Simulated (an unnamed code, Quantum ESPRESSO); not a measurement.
# LiY (Pm-3m): what a setting does to the phonons, part 2 of 4

Which settings are enough for the phonons of LiY (Pm-3m)?

Quantum ESPRESSO 7.5; DFT PBEsol, scalar-relativistic, plane waves, GBRV ultrasoft pseudopotentials.

So far. Step 2 (A probe with smearing): No gap opens on this mesh, so smearing is kept; the start stands at 5.4 GPa. Step 4 (Ground state): The cell stands at 0.03 GPa, close enough for phonons. The relaxed cell has a = 3.680 Å (conventional setting).

The structure was built from a prototype and need not be the compound's stable phase.

### 5. Linear response at Γ

At q = 0 one unit cell holds all displacements; symmetry groups them into irreducible representations that are solved one by one. With smeared occupations no response to a homogeneous field can be asked.

ph.in reads:

```
phonons
&INPUTPH
  prefix       = 'x'
  outdir       = './tmp'
  fildyn       = 'g.dyn'
  tr2_ph       = 1.0d-18
  alpha_mix(1) = 0.4
  nmix_ph      = 8
/
0.000000000 0.000000000 0.000000000
```

On the command line:

```
$ OMP_NUM_THREADS=1 mpirun -n 4 ph.x -nk 4 -in ph.in > ph.out
```

What it wrote:

```text
[banners, grids, parts of the stress and lines that vanish by symmetry left out]
[banner, memory and clock lines left out]
Program PHONON v.7.5

     ./tmp/x.save/

     IMPORTANT: XC functional enforced from input :
     Exchange-correlation= PBESOL
                           (   1   4  10   8   0   0   0)
     Any further DFT definition will be discarded
     Please, verify this is what you really want

     G-vector sticks info

     Reading collected, re-writing distributed wavefunctions in ./tmp/

     Number and degeneracy of irreps per q-point
       N         xq(1)         xq(2)         xq(3)   N irreps
       1   0.000000000   0.000000000   0.000000000       2
        3   3

     Calculation of q =    0.0000000   0.0000000   0.0000000

     phonons

     bravais-lattice index     =            1
     lattice parameter (alat)  =       6.9541  a.u.
     unit-cell volume          =     336.2912 (a.u.)^3
     number of atoms/cell      =            2
     number of atomic types    =            2
     kinetic-energy cut-off    =      45.0000  Ry
     charge density cut-off    =     270.0000  Ry
     convergence threshold     =      1.0E-18
     beta                      =       0.4000
     number of iterations used =            8
     Exchange-correlation= PBESOL
                           (   1   4  10   8   0   0   0)

     celldm(1)=    6.95406  celldm(2)=    0.00000  celldm(3)=    0.00000
     celldm(4)=    0.00000  celldm(5)=    0.00000  celldm(6)=    0.00000

     crystal axes: (cart. coord. in units of alat)
               a(1) = (  1.0000  0.0000  0.0000 )
               a(2) = (  0.0000  1.0000  0.0000 )
               a(3) = (  0.0000  0.0000  1.0000 )

     reciprocal axes: (cart. coord. in units 2 pi/alat)
               b(1) = (  1.0000  0.0000  0.0000 )
               b(2) = (  0.0000  1.0000  0.0000 )
               b(3) = (  0.0000  0.0000  1.0000 )

     Atoms inside the unit cell:

     Cartesian axes

     site n.  atom      mass           positions (alat units)
        1  Y      88.9058   tau(    1) = (    0.50000    0.50000    0.50000  )
        2  Li      6.9400   tau(    2) = (    0.00000    0.00000    0.00000  )

     Computing dynamical matrix for
                    q = (   0.0000000   0.0000000   0.0000000 )

     49 Sym.Ops. (with q -> -q+G )

     G cutoff =  330.7356  (  25269 G-vectors)     FFT grid: ( 40, 40, 40)
     G cutoff =  220.4904  (  13613 G-vectors)  smooth grid: ( 30, 30, 30)

     number of k points=    56  Marzari-Vanderbilt smearing, width (Ry)=  0.0200
                       cart. coord. in units 2pi/alat
        k(    1) = (   0.0000000   0.0000000   0.0000000), wk =   0.0020000
        k(    2) = (   0.0000000   0.0000000   0.1000000), wk =   0.0120000
        k(    3) = (   0.0000000   0.0000000   0.2000000), wk =   0.0120000
        [... further k-points left out ...]

     PseudoPot. # 1 for Y  read from file:
     ./pseudo/Y.upf
     Pseudo is Ultrasoft + core correction, Zval = 11.0
     Using radial grid of  885 points,  6 beta functions with:
                l(1) =   0
                l(2) =   0
                l(3) =   1
                l(4) =   1
                l(5) =   2
                l(6) =   2
     Q(r) pseudized with  8 coefficients,  rinner =    1.200   1.200   1.200
                                                       1.200   1.200

     PseudoPot. # 2 for Li read from file:
     ./pseudo/Li.upf
     Pseudo is Ultrasoft, Zval =  3.0
     Using radial grid of  751 points,  5 beta functions with:
                l(1) =   0
                l(2) =   0
                l(3) =   0
                l(4) =   1
                l(5) =   1
     Q(r) pseudized with 10 coefficients,  rinner =    1.150   1.150   1.150

     Mode symmetry, O_h (m-3m)  point group:

     Atomic displacements:
     There are    2 irreducible representations

     Representation     1      3 modes -  To be done

     Representation     2      3 modes -  To be done

     Alpha used in Ewald sum =   2.7000

     Representation #   1 modes #   1   2   3

     Self-consistent Calculation
      thresh= 1.000E-02 alpha_mix =  0.400 |ddv_scf|^2 =  1.013E-07
      thresh= 3.182E-05 alpha_mix =  0.400 |ddv_scf|^2 =  1.772E-08
      thresh= 1.331E-05 alpha_mix =  0.400 |ddv_scf|^2 =  1.356E-09
      thresh= 3.683E-06 alpha_mix =  0.400 |ddv_scf|^2 =  3.688E-11
      thresh= 6.073E-07 alpha_mix =  0.400 |ddv_scf|^2 =  4.127E-13
      thresh= 6.424E-08 alpha_mix =  0.400 |ddv_scf|^2 =  7.700E-14
      thresh= 2.775E-08 alpha_mix =  0.400 |ddv_scf|^2 =  1.702E-16
      thresh= 1.305E-09 alpha_mix =  0.400 |ddv_scf|^2 =  2.752E-18
      thresh= 1.659E-10 alpha_mix =  0.400 |ddv_scf|^2 =  1.133E-19

     End of self-consistent calculation

     Convergence has been achieved

     Representation #   2 modes #   4   5   6

     Self-consistent Calculation
      thresh= 1.000E-02 alpha_mix =  0.400 |ddv_scf|^2 =  9.004E-07
      thresh= 9.489E-05 alpha_mix =  0.400 |ddv_scf|^2 =  5.095E-08
      thresh= 2.257E-05 alpha_mix =  0.400 |ddv_scf|^2 =  2.803E-09
      thresh= 5.294E-06 alpha_mix =  0.400 |ddv_scf|^2 =  5.892E-12
      thresh= 2.427E-07 alpha_mix =  0.400 |ddv_scf|^2 =  1.403E-12
      thresh= 1.184E-07 alpha_mix =  0.400 |ddv_scf|^2 =  5.118E-15
      thresh= 7.154E-09 alpha_mix =  0.400 |ddv_scf|^2 =  8.315E-17
      thresh= 9.118E-10 alpha_mix =  0.400 |ddv_scf|^2 =  8.801E-18
      thresh= 2.967E-10 alpha_mix =  0.400 |ddv_scf|^2 =  2.249E-19

     End of self-consistent calculation

     Convergence has been achieved

     Number of q in the star =    1
     List of q in the star:
          1   0.000000000   0.000000000   0.000000000

     Diagonalizing the dynamical matrix

     q = (    0.000000000   0.000000000   0.000000000 )

 **************************************************************************
     freq (    1) =      -0.743925 [THz] =     -24.814668 [cm-1]
     freq (    2) =      -0.743925 [THz] =     -24.814668 [cm-1]
     freq (    3) =      -0.743925 [THz] =     -24.814668 [cm-1]
     freq (    4) =       9.831576 [THz] =     327.946072 [cm-1]
     freq (    5) =       9.831576 [THz] =     327.946072 [cm-1]
     freq (    6) =       9.831576 [THz] =     327.946072 [cm-1]
 **************************************************************************

     Mode symmetry, O_h (m-3m)  point group:

     freq (   1-   3) =        -24.8  [cm-1]   --> T_1u G_15  G_4- I
     freq (   4-   6) =        327.9  [cm-1]   --> T_1u G_15  G_4- I
```

Numbers from this step:

```
largest acoustic frequency at the zone centre before the sum rule : -24.81 cm⁻¹
highest optical zone-centre mode (no LO-TO term)                  : 327.9 cm⁻¹
lowest optical zone-centre mode                                   : 327.9 cm⁻¹
```

The acoustic modes at Γ come out as far as 24.8 cm⁻¹ from zero, where they should vanish, a sizeable error of basis and grid or of the response kernel of this functional.

### 6. Zone-centre analysis

A rigid shift of the crystal must cost nothing, but grids and finite bases break this; the acoustic sum rule is imposed before the matrix is diagonalised again.

dynmat.in reads:

```
&INPUT
  fildyn = 'g.dyn'
  asr    = 'simple'
  fileig = 'dynmat.eig'
/
```

On the command line:

```
$ dynmat.x -in dynmat.in > dynmat.out
```

What it wrote:

```text
[banner, memory and clock lines left out]
Program DYNMAT v.7.5

     Reading Dynamical Matrix from file g.dyn
     ...Force constants read
     ...epsilon and Z* not read (not found on file)
     A direction for q was not specified:TO-LO splitting will be absent

     Polarizability (A^3 units)
     multiply by 1.000000 for Clausius-Mossotti correction
         0.000000    0.000000    0.000000
         0.000000    0.000000    0.000000
         0.000000    0.000000    0.000000

     IR activities are in (D/A)^2/amu units

# mode   [cm-1]    [THz]      IR
    1     -0.00   -0.0000    0.0000
    2     -0.00   -0.0000    0.0000
    3     -0.00   -0.0000    0.0000
    4    332.31    9.9623    0.0000
    5    332.31    9.9623    0.0000
    6    332.31    9.9623    0.0000
```

Numbers from this step:

* highest optical zone-centre mode (no LO-TO term): 332.3 cm⁻¹
* lowest optical zone-centre mode: 332.3 cm⁻¹

Unit eigenvectors of the mass-weighted matrix after the sum rule; no LO-TO term. The modes at Γ (shares of kinetic energy by element, %):

```csv
mode,frequency (cm⁻¹),symmetry,Y %,Li %
1,0.0,acoustic,93,7
2,0.0,acoustic,93,7
3,0.0,acoustic,93,7
4,332.3,T1u,7,93
5,332.3,T1u,7,93
6,332.3,T1u,7,93
```

Displacements in mode 5 (332.3 cm⁻¹), the largest set to 1:
```
Y1   0.00  0.00 -0.08
Li2  0.00  0.00  1.00
```

The rule also moves an optical mode by 4.4 cm⁻¹.

### 7. Zone-centre response, tr2_ph 1e-08

tr2_ph bounds the squared change of the induced potential; errors in the frequencies go with its root.

It starts from a fresh copy of the ground state of step 4.

ph.in reads:

```
phonons
&INPUTPH
  prefix       = 'x'
  outdir       = './tmp'
  fildyn       = 's.dyn'
  tr2_ph       = 1.0d-08
  alpha_mix(1) = 0.4
  nmix_ph      = 8
/
0.000000000 0.000000000 0.000000000
```

On the command line:

```
$ OMP_NUM_THREADS=1 mpirun -n 4 ph.x -nk 4 -in ph.in > ph.out
```

What it wrote:

```text
[banners, grids, parts of the stress and lines that vanish by symmetry left out]
[banner, memory and clock lines left out]
Program PHONON v.7.5

[...]
Exchange-correlation= PBESOL
                           (   1   4  10   8   0   0   0)
[...]
kinetic-energy cut-off    =      45.0000  Ry
     charge density cut-off    =     270.0000  Ry
     convergence threshold     =      1.0E-08
[...]
Exchange-correlation= PBESOL
                           (   1   4  10   8   0   0   0)
[...]
q = (   0.0000000   0.0000000   0.0000000 )
     49 Sym.Ops. (with q -> -q+G )
     G cutoff =  330.7356  (  25269 G-vectors)     FFT grid: ( 40, 40, 40)
     G cutoff =  220.4904  (  13613 G-vectors)  smooth grid: ( 30, 30, 30)
     number of k points=    56  Marzari-Vanderbilt smearing, width (Ry)=  0.0200
[...]
Mode symmetry, O_h (m-3m)  point group:
[...]
Representation #   1 modes #   1   2   3
[...]
End of self-consistent calculation
     Convergence has been achieved
     Representation #   2 modes #   4   5   6
[...]
End of self-consistent calculation
     Convergence has been achieved
[...]
q = (    0.000000000   0.000000000   0.000000000 )
[...]
freq (    1) =     -46.647326 [THz] =   -1555.987321 [cm-1]
     freq (    2) =     -46.647326 [THz] =   -1555.987321 [cm-1]
     freq (    3) =     -46.647326 [THz] =   -1555.987321 [cm-1]
     freq (    4) =     -13.392806 [THz] =    -446.735928 [cm-1]
     freq (    5) =     -13.392806 [THz] =    -446.735928 [cm-1]
     freq (    6) =     -13.392806 [THz] =    -446.735928 [cm-1]
[...]
Mode symmetry, O_h (m-3m)  point group:
     freq (   1-   3) =      -1556.0  [cm-1]   --> T_1u G_15  G_4- I
     freq (   4-   6) =       -446.7  [cm-1]   --> T_1u G_15  G_4- I
```

### 8. Linear response at Γ, tr2_ph 1e-10

It starts from a fresh copy of the ground state of step 4.

Edit ph.in of step 7 so:

```diff
@@ -5,3 +5,3 @@
   fildyn       = 's.dyn'
-  tr2_ph       = 1.0d-08
+  tr2_ph       = 1.0d-10
   alpha_mix(1) = 0.4
```

What it wrote:

```text
[banners, grids, parts of the stress and lines that vanish by symmetry left out]
[banner, memory and clock lines left out]
Program PHONON v.7.5

[...]
Exchange-correlation= PBESOL
                           (   1   4  10   8   0   0   0)
[...]
kinetic-energy cut-off    =      45.0000  Ry
     charge density cut-off    =     270.0000  Ry
     convergence threshold     =      1.0E-10
[...]
Exchange-correlation= PBESOL
                           (   1   4  10   8   0   0   0)
[...]
q = (   0.0000000   0.0000000   0.0000000 )
     49 Sym.Ops. (with q -> -q+G )
     G cutoff =  330.7356  (  25269 G-vectors)     FFT grid: ( 40, 40, 40)
     G cutoff =  220.4904  (  13613 G-vectors)  smooth grid: ( 30, 30, 30)
     number of k points=    56  Marzari-Vanderbilt smearing, width (Ry)=  0.0200
[...]
Mode symmetry, O_h (m-3m)  point group:
[...]
Representation #   1 modes #   1   2   3
[...]
End of self-consistent calculation
     Convergence has been achieved
     Representation #   2 modes #   4   5   6
[...]
End of self-consistent calculation
     Convergence has been achieved
[...]
q = (    0.000000000   0.000000000   0.000000000 )
[...]
freq (    1) =      -6.466059 [THz] =    -215.684527 [cm-1]
     freq (    2) =      -6.466059 [THz] =    -215.684527 [cm-1]
     freq (    3) =      -6.466059 [THz] =    -215.684527 [cm-1]
     freq (    4) =       1.363286 [THz] =      45.474331 [cm-1]
     freq (    5) =       1.363286 [THz] =      45.474331 [cm-1]
     freq (    6) =       1.363286 [THz] =      45.474331 [cm-1]
[...]
Mode symmetry, O_h (m-3m)  point group:
     freq (   1-   3) =       -215.7  [cm-1]   --> T_1u G_15  G_4- I
     freq (   4-   6) =         45.5  [cm-1]   --> T_1u G_15  G_4- I
```

### 9. Zone-centre response, tr2_ph 1e-12

It starts from a fresh copy of the ground state of step 4.

Edit ph.in of step 8 so:

```diff
@@ -5,3 +5,3 @@
   fildyn       = 's.dyn'
-  tr2_ph       = 1.0d-10
+  tr2_ph       = 1.0d-12
   alpha_mix(1) = 0.4
```

What it wrote:

```text
[banners, grids, parts of the stress and lines that vanish by symmetry left out]
[banner, memory and clock lines left out]
Program PHONON v.7.5

[...]
Exchange-correlation= PBESOL
                           (   1   4  10   8   0   0   0)
[...]
kinetic-energy cut-off    =      45.0000  Ry
     charge density cut-off    =     270.0000  Ry
     convergence threshold     =      1.0E-12
[...]
Exchange-correlation= PBESOL
                           (   1   4  10   8   0   0   0)
[...]
q = (   0.0000000   0.0000000   0.0000000 )
     49 Sym.Ops. (with q -> -q+G )
     G cutoff =  330.7356  (  25269 G-vectors)     FFT grid: ( 40, 40, 40)
     G cutoff =  220.4904  (  13613 G-vectors)  smooth grid: ( 30, 30, 30)
     number of k points=    56  Marzari-Vanderbilt smearing, width (Ry)=  0.0200
[...]
Mode symmetry, O_h (m-3m)  point group:
[...]
Representation #   1 modes #   1   2   3
[...]
End of self-consistent calculation
     Convergence has been achieved
     Representation #   2 modes #   4   5   6
[...]
End of self-consistent calculation
     Convergence has been achieved
[...]
q = (    0.000000000   0.000000000   0.000000000 )
[...]
freq (    1) =       0.809939 [THz] =      27.016665 [cm-1]
     freq (    2) =       0.809939 [THz] =      27.016665 [cm-1]
     freq (    3) =       0.809939 [THz] =      27.016665 [cm-1]
     freq (    4) =      10.631435 [THz] =     354.626508 [cm-1]
     freq (    5) =      10.631435 [THz] =     354.626508 [cm-1]
     freq (    6) =      10.631435 [THz] =     354.626508 [cm-1]
[...]
Mode symmetry, O_h (m-3m)  point group:
     freq (   1-   3) =         27.0  [cm-1]   --> T_1u G_15  G_4- I
     freq (   4-   6) =        354.6  [cm-1]   --> T_1u G_15  G_4- I
```

### 10. Linear response at Γ, tr2_ph 1e-14

It starts from a fresh copy of the ground state of step 4.

Edit ph.in of step 9 so:

```diff
@@ -5,3 +5,3 @@
   fildyn       = 's.dyn'
-  tr2_ph       = 1.0d-12
+  tr2_ph       = 1.0d-14
   alpha_mix(1) = 0.4
```

What it wrote:

```text
[banners, grids, parts of the stress and lines that vanish by symmetry left out]
[banner, memory and clock lines left out]
Program PHONON v.7.5

[...]
Exchange-correlation= PBESOL
                           (   1   4  10   8   0   0   0)
[...]
kinetic-energy cut-off    =      45.0000  Ry
     charge density cut-off    =     270.0000  Ry
     convergence threshold     =      1.0E-14
[...]
Exchange-correlation= PBESOL
                           (   1   4  10   8   0   0   0)
[...]
q = (   0.0000000   0.0000000   0.0000000 )
     49 Sym.Ops. (with q -> -q+G )
     G cutoff =  330.7356  (  25269 G-vectors)     FFT grid: ( 40, 40, 40)
     G cutoff =  220.4904  (  13613 G-vectors)  smooth grid: ( 30, 30, 30)
     number of k points=    56  Marzari-Vanderbilt smearing, width (Ry)=  0.0200
[...]
Mode symmetry, O_h (m-3m)  point group:
[...]
Representation #   1 modes #   1   2   3
[...]
End of self-consistent calculation
     Convergence has been achieved
     Representation #   2 modes #   4   5   6
[...]
End of self-consistent calculation
     Convergence has been achieved
[...]
q = (    0.000000000   0.000000000   0.000000000 )
[...]
freq (    1) =      -0.916094 [THz] =     -30.557597 [cm-1]
     freq (    2) =      -0.916094 [THz] =     -30.557597 [cm-1]
     freq (    3) =      -0.916094 [THz] =     -30.557597 [cm-1]
     freq (    4) =       9.861994 [THz] =     328.960716 [cm-1]
     freq (    5) =       9.861994 [THz] =     328.960716 [cm-1]
     freq (    6) =       9.861994 [THz] =     328.960716 [cm-1]
[...]
Mode symmetry, O_h (m-3m)  point group:
     freq (   1-   3) =        -30.6  [cm-1]   --> T_1u G_15  G_4- I
     freq (   4-   6) =        329.0  [cm-1]   --> T_1u G_15  G_4- I
```

### 11. Linear response at Γ, tr2_ph 1e-16

It starts from a fresh copy of the ground state of step 4.

Edit ph.in of step 10 so:

```diff
@@ -5,3 +5,3 @@
   fildyn       = 's.dyn'
-  tr2_ph       = 1.0d-14
+  tr2_ph       = 1.0d-16
   alpha_mix(1) = 0.4
```

What it wrote:

```text
[banners, grids, parts of the stress and lines that vanish by symmetry left out]
[banner, memory and clock lines left out]
Program PHONON v.7.5

[...]
Exchange-correlation= PBESOL
                           (   1   4  10   8   0   0   0)
[...]
kinetic-energy cut-off    =      45.0000  Ry
     charge density cut-off    =     270.0000  Ry
     convergence threshold     =      1.0E-16
[...]
Exchange-correlation= PBESOL
                           (   1   4  10   8   0   0   0)
[...]
q = (   0.0000000   0.0000000   0.0000000 )
     49 Sym.Ops. (with q -> -q+G )
     G cutoff =  330.7356  (  25269 G-vectors)     FFT grid: ( 40, 40, 40)
     G cutoff =  220.4904  (  13613 G-vectors)  smooth grid: ( 30, 30, 30)
     number of k points=    56  Marzari-Vanderbilt smearing, width (Ry)=  0.0200
[...]
Mode symmetry, O_h (m-3m)  point group:
[...]
Representation #   1 modes #   1   2   3
[...]
End of self-consistent calculation
     Convergence has been achieved
     Representation #   2 modes #   4   5   6
[...]
End of self-consistent calculation
     Convergence has been achieved
[...]
q = (    0.000000000   0.000000000   0.000000000 )
[...]
freq (    1) =      -0.757232 [THz] =     -25.258527 [cm-1]
     freq (    2) =      -0.757232 [THz] =     -25.258527 [cm-1]
     freq (    3) =      -0.757232 [THz] =     -25.258527 [cm-1]
     freq (    4) =       9.834833 [THz] =     328.054731 [cm-1]
     freq (    5) =       9.834833 [THz] =     328.054731 [cm-1]
     freq (    6) =       9.834833 [THz] =     328.054731 [cm-1]
[...]
Mode symmetry, O_h (m-3m)  point group:
     freq (   1-   3) =        -25.3  [cm-1]   --> T_1u G_15  G_4- I
     freq (   4-   6) =        328.1  [cm-1]   --> T_1u G_15  G_4- I
```

The highest optical mode lies at 328.1 cm⁻¹, -0.9 from the run before; 15 response iterations.

[end of part 2 of 4]

[Host names and launcher messages were left out of these logs when they were recorded.]

[Logs are printed without paths, hosts, clocks, repeated set-up lines and the standing remarks that a program may print on its own settings, such as how far it seeks lower states.]

[Hosts, paths, dates, database ids (printed as entryN), source tags and the programs' standing remarks are cut or masked in the printed files.]
